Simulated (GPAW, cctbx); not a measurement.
# Li4Ag: deformation density and structure factors from DFT

Aim: compute the bonding part of the density of Li4Ag, find which reflections carry it, and see how it biases an ordinary refinement.

The start was made by putting kin elements into a known structure type; the compound need not exist, or be stable, in this form. All numbers below are calculated.

**1. Find the equilibrium geometry**

The density hangs on the geometry, so cell and atoms are relaxed first, with the symmetry held. The cutoff is set higher than for the density because stress converges slowly with plane waves.

Settings: GPAW 26.7.0, PBE, 670 eV, 4×4×4 k-points, Fermi–Dirac width 0.1 eV, BFGS to 0.03 eV/Å.

```text
cell
1.0
     0.000000000    4.933000000    4.933000000
     4.933000000    0.000000000    4.933000000
     4.933000000    4.933000000    0.000000000
Ag Li
2 8
Direct
0.750000000 0.750000000 0.750000000
0.500000000 0.500000000 0.500000000
0.921500000 0.359500000 0.359500000
0.359500000 0.921500000 0.359500000
0.328500000 0.890500000 0.890500000
0.359500000 0.359500000 0.359500000
0.359500000 0.359500000 0.921500000
0.890500000 0.328500000 0.890500000
0.890500000 0.890500000 0.328500000
0.890500000 0.890500000 0.890500000
```

```console
$ OMP_NUM_THREADS=1 mpirun -n 4 gpaw python run.py > gpaw.log
```

```text
BFGS:    0      -19.421609        0.363155
BFGS:    1      -19.436168        0.339034
BFGS:    2      -19.533884        0.072893
BFGS:    3      -19.534113        0.071835
BFGS:    4      -19.539349        0.045078
BFGS:    5      -19.543635        0.045787
BFGS:    6      -19.547385        0.017597
cell  6.8879 6.8879 6.8879  60.00 60.00 60.00
volume 231.076 A^3, largest force 0.010 eV/A, largest stress 0.02 GPa
```

After 6 steps the volume has changed by -3.8 % and the energy by -0.126 eV; the largest stress left is 0.02 GPa. It took 1.7 min on 4 cores of Arm Neoverse V1 (shared host), peak memory 1.4 GiB.

Relaxed structure: Fd-3m (no. 227, origin choice 1), a = 9.7410 Å, b = 9.7410 Å, c = 9.7410 Å, α = 90.00°, β = 90.00°, γ = 90.00°.

```
atom  mult.       x       y       z
 Ag1      8     1/4     3/4     3/4
 Li1     32  0.3548  0.1452  0.6452
```

**2. Density and charge transfer**

X-rays see the whole electron density, so the PAW density is rebuilt with its core regions. Subtracting spherical free atoms from the same code cancels the cores and leaves the deformation density Δρ, the part due to bonding.

Settings: PBE, 550 eV, 4×4×4 k-points, Fermi–Dirac width 0.1 eV; primitive cell of 10 atoms.

```console
$ OMP_NUM_THREADS=1 mpirun -n 4 gpaw python run.py > gpaw.log
```

```text
|iter:   1|       0s |  -22.053594 | -0.14 |       |
|iter:   2|       1s |  -21.077043 | -1.68 | -1.06 |
|iter:   3|       2s |  -19.563370 | -1.02 | -1.16 |
...
|iter:   8|       7s |  -19.487869c| -6.21 | -4.02c|
|iter:   9|       9s |  -19.487869c| -7.02 | -4.53c|
|iter:  10|      10s |  -19.487869c| -7.61c| -5.01c|
```

```text
grid (80, 80, 80)  electrons 118.000  moved by bonding 0.836 e
deformation density beyond 0.5 A of the nuclei: max 0.051, min -0.137 e/A^3
atom        x       y       z   Voronoi charge  moment
Ag1    0.2500  0.2500  0.2500      0.018       0.00
Ag2    0.0000  0.0000  0.0000      0.018       0.00
Li3    0.4356  0.8548  0.8548     -0.004       0.00
Li4    0.8548  0.4356  0.8548     -0.004       0.00
Li5    0.8144  0.3952  0.3952     -0.004       0.00
Li6    0.8548  0.8548  0.8548     -0.004       0.00
Li7    0.8548  0.8548  0.4356     -0.004       0.00
Li8    0.3952  0.8144  0.3952     -0.004       0.00
Li9    0.3952  0.3952  0.8144     -0.004       0.00
Li10   0.3952  0.3952  0.3952     -0.004       0.00
mean inner potential of superposed free atoms 9.130 V
total magnetic moment 0.000 muB
```

Deformation density in a plane through the shortest contact of the Ag atom at the origin, in 0.01 e/Å³ (clipped at ±99); x from -1.6 to 4.1 Å, y from 2.4 down to -2.4 Å:

```text
  0   .   .   .  -1  -1   0   0   0   0   0   0   1   1   1   0
 -1  -1   .   0   0   0   0   0   0   0   0   0   0   1   1   0
 -1   0   1   2   2   1   1   0   0   0   0   0   0   0   1   1
  0   1   3   4   4   2   1   1   0   0  -1  -1   0   1   1   1
  0   1   3   1  -1  -3   0   2   1   0  -1  -1   0   1   1   2
  0   0  -3  -6   .  -7  -3   3   3   1   0   .   0   1   2   2
  0   0  -6   1   .   .  -5   4   4   1   .   .   1   1   2   3
  0   0  -4  -6   .  -2  -4   3   3   1   0   .   0   1   2   2
  0   1   1  -3  -5  -6  -2   1   1   0  -1  -1   0   1   1   2
  0   1   1   1   0   0   0   1   0   0  -1  -1   0   0   0   0
  0   0   0   1   0   0   0   0   0   0   0   0   0   0   0  -1
  0   0   0   0   0   0   0   0   0   0   0   0   0   0  -1  -1
  0   0   0   0   0   0   0   0   0   1   1   0   0   0  -1  -1
```

Atoms in or within 0.15 Å of the plane: Ag (0.0, 0.0), Li (2.5, 0.0), Li (-0.8, 2.3) Å. Dots mark points within about 0.45 Å of a nucleus; large values next to them are atomic features.

Hardly any net charge crosses the Voronoi midplanes, which need not mean no transfer: free-atom tails already reach into the neighbours' cells. Along the shortest contact from the Ag atom at the map's origin, Ag–Li at 2.45 Å, Δρ is +0.05 e/Å³ at the midpoint: little piles up between the atoms, as is usual in a metallic crystal, which this run finds. At the midpoints of other shortest contacts it is +0.01 (Li–Li, 2.89 Å) e/Å³. Point values carry grid noise of about 0.01 e/Å³. The run needed 10 iterations, 20 s.

**3. Structure factors**

The Fourier components of Δρ, added to those of the free atoms, give the static X-ray structure factors; the Mott–Bethe relation turns them into the Fourier components V of the potential that fast electrons feel.

```text
static structure factors of the conventional cell: F in electrons, V (Mott-Bethe) in volts
   h  k  l      d  |F| table  |F| free   |F| DFT   change   |V| free  |V| DFT  change %
   1  1  1  5.6240   237.936   237.978   237.515   -0.463     1.545    1.618      4.7
   0  2  2  3.4440   335.425   335.057   335.407    0.350     2.765    2.744     -0.7
   1  3  1  2.9370   221.944   221.590   220.812   -0.779     1.610    1.643      2.1
   2  2  2  2.8120    52.318    52.203    52.118   -0.085     1.367    1.370      0.2
   0  4  0  2.4352   254.335   253.898   253.003   -0.895     1.124    1.150      2.3
   1  3  3  2.2347   222.829   222.371   221.097   -1.274     1.741    1.772      1.8
   2  4  2  1.9884   277.974   277.506   276.688   -0.819     1.827    1.843      0.9
   3  3  3  1.8747   167.924   167.755   167.825    0.070     0.863    0.862     -0.1
   1  5  1  1.8747   213.884   213.493   212.801   -0.692     1.578    1.590      0.8
   0  4  4  1.7220   300.940   300.432   300.057   -0.374     2.189    2.194      0.3
   1  5  3  1.6465   174.681   174.551   174.444   -0.106     1.024    1.025      0.1
   2  4  4  1.6235    10.942    10.878    11.406    0.528     0.145    0.138     -4.8
   0  6  2  1.5402   241.112   241.014   240.654   -0.359     1.392    1.396      0.3
   3  5  3  1.4855   173.708   173.634   173.330   -0.304     1.029    1.032      0.3
```

The largest X-ray change is -1.27 e on 133, 0.6 % of |F|. For electrons V goes as (Z − F)/g², and among components above 0.1 V the largest relative change is this: |V| of 244 moves by -4.8 % (0.14 to 0.14 V) against +4.9 % in |F|. The last three rows still change by up to 0.53 e; the table stops while the angles are still low. The tabulated Hartree–Fock atoms differ from the free DFT atoms by up to 0.51 e, so the choice of reference atom matters too.

**4. The functional ladder**

The same geometry is run with other functionals, to see whether the bonding signal is larger than the spread between approximations. Free atoms are LDA for LDA and PBE otherwise. Any other changed setting is in the row's label.

```
   run  ΔF 133 (e)  ΔF 040 (e)  ΔF 242 (e)  q(Li) (e)  moved (e)  time
   PBE      -1.274      -0.895      -0.819     -0.004      0.836  20 s
   LDA      -1.311      -0.976      -0.869     -0.002      0.870  19 s
revPBE      -1.224      -0.815      -0.768     -0.004      0.820  21 s
```

At the base's settings ΔF(133) spans -1.311 to -1.224 e, a spread of 7 % of the PBE value; over the three listed reflections the spread is at most 18 %, so sign and size hold across the functionals. Times are from shared hosts.

**5. Refining ordinary atoms against data with bonding**

Routine crystallography fits spherical atoms. To see the bias, intensities are simulated from tabulated atoms plus the DFT change ΔF, so that bonding alone can misfit (14428 reflections of the full sphere, merged to the counts below, to 0.4 Å, 1.5 % proportional noise plus counting noise, assumed isotropic U as listed, Δρ smeared by the mean U) and refined with cctbx over different ranges.

```csv
range,data,R1,GooF,U Ag1 (true 0.0039),U Li1 (true 0.008),largest shift (Å),"Δρ max, min (e/Å³)"
all data,405,0.0021,1.04,0.0039,0.0081,0.0002,"0.15, -0.16"
"low resolution, d > 0.84",56,0.0023,1.31,0.0038,0.0082,0.0003,"0.09, -0.06"
"high order, d < 0.75",331,0.0021,0.99,0.0039,0.0080,0.0002,"0.13, -0.16"
"occupancies free, d > 0.7",88,0.0022,1.23,0.0039,0.0082,0.0005,"0.07, -0.07"
```

With all data GooF is 1.04, diluted by the many high-angle data; the misfit shows at low resolution; the top residual peak lies 1.68 Å from Li and 1.68 Å from Li, between them. No U is off by more than 3 s.u. at low resolution. With Ag1 held at 1 and the scale free, the other occupancies refine to Li1 0.999(0.005), within three s.u. of full.

**6. Answer**

Bonding moves 0.84 e in the primitive cell of Li4Ag and changes the structure factors of the conventional cell in the table above by at most 1.27 e (133, 0.6 %), and among reflections above 2 % of the strongest by up to 4.9 % (244). The shortest bond, Ag–Li, has Δρ = +0.05 e/Å³ at its midpoint, with no localised bond charge. At the base's settings ΔF(133) spans -1.311 to -1.224 e, a spread of 7 % of the PBE value; over the three listed reflections the spread is at most 18 %, so sign and size hold across the functionals. With all data GooF is 1.04, diluted by the many high-angle data. Limits: static density, frozen cores, no spin–orbit coupling.

[Outputs are excerpts: Python notices, other lines and further rows are left out; steps that failed or that the build refused (PBEsol, TPSS) are not shown.]

[Logs are printed without paths, hosts, clocks, repeated set-up lines and the standing remarks that a program may print on its own settings, such as how far it seeks lower states.]
